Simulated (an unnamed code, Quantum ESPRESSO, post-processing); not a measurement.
# 1T-PbCl2, 1 layer in an electric field, part 2 of 2

Wanted: polarisability and gap of 1T-PbCl2, 1 layer against a perpendicular field.

Quantum ESPRESSO 7.5; plane-wave DFT, PBE, SG15 norm-conserving pseudopotentials; geometry and cross-check by the unnamed code with PAW datasets.

So far. Step 13 (Bands along a path: field 0.4 V/Å): Along this path the valence top lies at K and the conduction bottom at Γ. Step 14 (Density by pp.x): The density integrates to 28.000 electrons, as the 28 of the input ask.

## (16) Charge moved by a field of 0.2 V/Å (continued)

Table of running integral, electrons below z by z:

```csv
z (Å),"running integral, electrons below z (e/Å²)"
3.5,3.3e-8
4.0,1.2e-7
4.5,4.6e-7
5.0,1.7e-6
5.5,6.0e-6
6.0,2.0e-5
6.5,6.4e-5
7.0,1.8e-4
7.5,4.3e-4
8.0,7.0e-4
8.5,8.5e-4
9.0,9.3e-4
9.5,9.3e-4
10.0,9.3e-4
10.5,9.4e-4
11.0,9.1e-4
11.5,7.9e-4
12.0,5.9e-4
12.5,3.0e-4
13.0,1.1e-4
13.5,3.6e-5
14.0,1.1e-5
14.5,2.9e-6
15.0,7.5e-7
15.5,1.9e-7
16.0,4.7e-8
```

## (17) Polarisability from the dipole between 0 and 0.1 V/A

Read from the output:

* change of slope in the vacuum: 0.10000 eV/Å
* polarisability a cell: 5.237 Å³
* sheet polarisability 4πα/A: 3.948 Å

Table of change of the potential energy, second field less first by z:

```csv
z (Å),"change of the potential energy, second field less first (eV)"
0.0,-0.398
0.5,-0.747
1.0,-0.697
1.5,-0.647
2.0,-0.597
2.5,-0.547
3.0,-0.497
3.5,-0.447
4.0,-0.397
4.5,-0.347
5.0,-0.297
5.5,-0.247
6.0,-0.198
6.5,-0.149
7.0,-0.104
7.5,-0.0658
8.0,-0.0402
8.5,-0.0246
9.0,-0.0148
9.5,-0.00713
10.0,8.5e-4
10.5,0.00874
11.0,0.0165
11.5,0.0274
12.0,0.0446
12.5,0.0731
13.0,0.113
13.5,0.160
14.0,0.209
14.5,0.258
15.0,0.308
15.5,0.358
16.0,0.408
16.5,0.458
17.0,0.508
17.5,0.558
18.0,0.608
18.5,0.658
19.0,0.708
19.5,0.352
```

## (18) Dipole against field

The dipole along the normal, dipole moment by applied field:

```csv
applied field (V/Å),"dipole along the normal, dipole moment (e·Å)"
0.000,2.1e-5
0.100,0.0364
0.200,0.0728
0.400,0.146
```

## (19) Cross-check with the unnamed code: field 0.1 V/Å

As a check, the same structure is run in the unnamed code.

Level of this step: plane-wave DFT, PBE, unnamed-code PAW (unnamed code).

The input, input.yaml:

```yaml
crystal:
  lattice:
    - [4.3874330294, 0.0, 0.0]
    - [-2.1937165147, 3.7996284609, 0.0]
    - [0.0, 0.0, 19.8943112875]
  atoms:
    - { symbol: Cl, position: [0.6666666667, 0.3333333333, 0.4248297244] }
    - { symbol: Pb, position: [0.0, 0.0, 0.4999993936] }
    - { symbol: Cl, position: [0.3333333333, 0.6666666667, 0.575170882] }
kpoints:
  mp_grid: { grid: [12, 12, 1] }
hamiltonian:
  xc: pbe
scf:
  occupations: { method: fermi_dirac, width: 0.054 }
  convergence: { dr2_threshold: 1.0e-09 }
efield:
  axis: 3
  dipole_correction: true
  ramp_position: 0.97
  ramp_width: 0.04
  amplitude: 0.1
output:
  write_potential: true
  write_density: true
  volumetric_format: npy
```

Run with:

```sh
$ dft run input.yaml --threads 4 --pin off --max-ram 8192MiB --backend cpu --events-out ev --progress --plain --runs-dir out
```

Wall time 4.6 s (4 threads of Arm Neoverse V2, shared host); peak memory 0.54 GiB; 18 s of CPU time.

Read from the output:

- free energy: -14068.8490 eV
- Fermi energy: -2.859 eV
- gap by band count: 3.079 eV
- dipole along the normal: 0.03647 e·Å

At 0.1 V/Å the unnamed code's dipole is 0.0365 e Å against 0.0364 from pw.x.

## (20) The same in the unnamed code: field -0.1 V/Å

input.yaml, as its differences from the input of step 19:

```diff
@@ -21,3 +21,3 @@
   ramp_width: 0.04
-  amplitude: 0.1
+  amplitude: -0.1
 output:
```

Run time: 4.6 s. Hardware: 4 threads; peak memory 0.54 GiB.

This step gave:

```
Fermi energy            : -2.890 eV
dipole along the normal : -0.03649 e·Å
```

## (21) Dipole against field, the unnamed code

Table of dipole along the normal, dipole moment by applied field:

```csv
applied field (V/Å),"dipole along the normal, dipole moment (e·Å)"
-0.1000,-0.0365
0.0000,4.4e-6
0.1000,0.0365
```

## (22) Ground state, with mixing_mode = local-TF, mixing_beta = 0.1 and electron_maxstep = 80

A sensitivity test on the input.

Level of this step: plane-wave DFT, PBE, SG15 norm-conserving pseudopotentials (Quantum ESPRESSO 7.5).

The input, f1.w0.in:

```
&control
  prefix = 'f1.w0'
  outdir = './out'
  pseudo_dir = './pseudo'
  calculation = 'scf'
  tprnfor = .true.
  tefield = .true.
  dipfield = .true.
/
&system
  ibrav = 0
  nat = 3
  ntyp = 2
  ecutwfc = 60
  ecutrho = 240
  occupations = 'smearing'
  smearing = 'fd'
  degauss = 0.004
  edir = 3
  emaxpos = 0.97
  eopreg = 0.04
  eamp = 0.00194469
/
&electrons
  conv_thr = 1e-09
  mixing_beta = 0.1
  electron_maxstep = 80
  mixing_mode = 'local-TF'
/
ATOMIC_SPECIES
  Cl  35.4500  Cl_ONCV_PBE-1.2.upf
  Pb  207.2000  Pb_ONCV_PBE-1.2.upf
CELL_PARAMETERS angstrom
  4.38743302942824 -0.00000000000000 0.00000000000000
  -2.19371651471412 3.79962846088777 0.00000000000000
  0.00000000000000 0.00000000000000 19.89431128750000
ATOMIC_POSITIONS crystal
  Cl  0.666666666667 0.333333333333 0.424829724431
  Pb  -0.000000000000 0.000000000000 0.499999393567
  Cl  0.333333333333 0.666666666667 0.575170882002
K_POINTS automatic
  12 12 1 0 0 0
```

Run with:

```sh
$ OMP_NUM_THREADS=1 mpirun -n 4 pw.x -nk 4 -in f1.w0.in > f1.w0.out
```

Beside the run it was changed from:

```csv
quantity,this run,unchanged run,difference
dipole along the normal (e·Å),0.03641,0.03639,2.1e-5
free energy (eV),-2360.941,-2360.941,0
SCF iterations,28,7,
```

The free energy moves by +0 meV an atom.

This run starts from superposed atoms, the unchanged one from a saved density, so their iteration counts don't compare.

The physical values in this table move by up to 0.057 %.

## (23) The arithmetic

α = Δp/E = (0.03639 − (0.00002)) e Å / 0.1 V/Å = 0.3637 e Å²/V; times e/(4πε₀) = 14.40 V Å this is 5.237 Å³. With A = 16.671 Å², 4πα/A = 3.948 Å.

## (24) Summary of results

- polarisability along the normal, a cell: 5.24 Å³
- sheet polarisability 4πα/A: 3.95 Å
- dipole without a field: 0 e·Å
- Kohn-Sham ionisation potential, upper face: 7.37 eV
- gap along the path at 0 V/Å: 3.08 eV
- gap along the path at 0.2 V/Å: 3.08 eV
- gap along the path at 0.4 V/Å: 3.08 eV

What this shows: The sheet answers a field with a polarisability of 5.24 Å³ a cell, or 4πα/A = 3.95 Å (PBE, SG15 norm-conserving). In pw.x the dipole follows the field linearly over the range tried. A perfect conductor 3.95 Å thick would screen alike; the outer atoms lie 2.99 Å apart. At 0.1 V/Å the sheet takes 0.395 eV off the potential drop. At 0.2 V/Å the gap along the path is unchanged within 0.01 eV. Quantum ESPRESSO and the unnamed code give 5.237 and 5.253 Å³ for the polarisability (pw.x from 0 and 0.1 V/Å, the unnamed code from ±0.1 V/Å), which agree. The ions stay at their zero-field places, so this is the electrons' response alone. Semilocal gaps are too small, and in strong fields empty levels can belong to the vacuum. Spin-orbit coupling is left out; depending on the atoms that carry the levels of interest, it can split and shift them by tenths of an eV to an eV or more.

[Logs are printed without paths, hosts, clocks, repeated set-up lines and the standing remarks that a program may print on its own settings, such as how far it seeks lower states.]

[Hosts, paths, dates, database ids (printed as entryN), source tags and the programs' standing remarks are cut or masked in the printed files.]

[Maps of the electrostatic potential energy from the unnamed code leave out the sawtooth potential of an applied field or a dipole correction, so their vacuum need not be flat; planar profiles and work functions include it.]
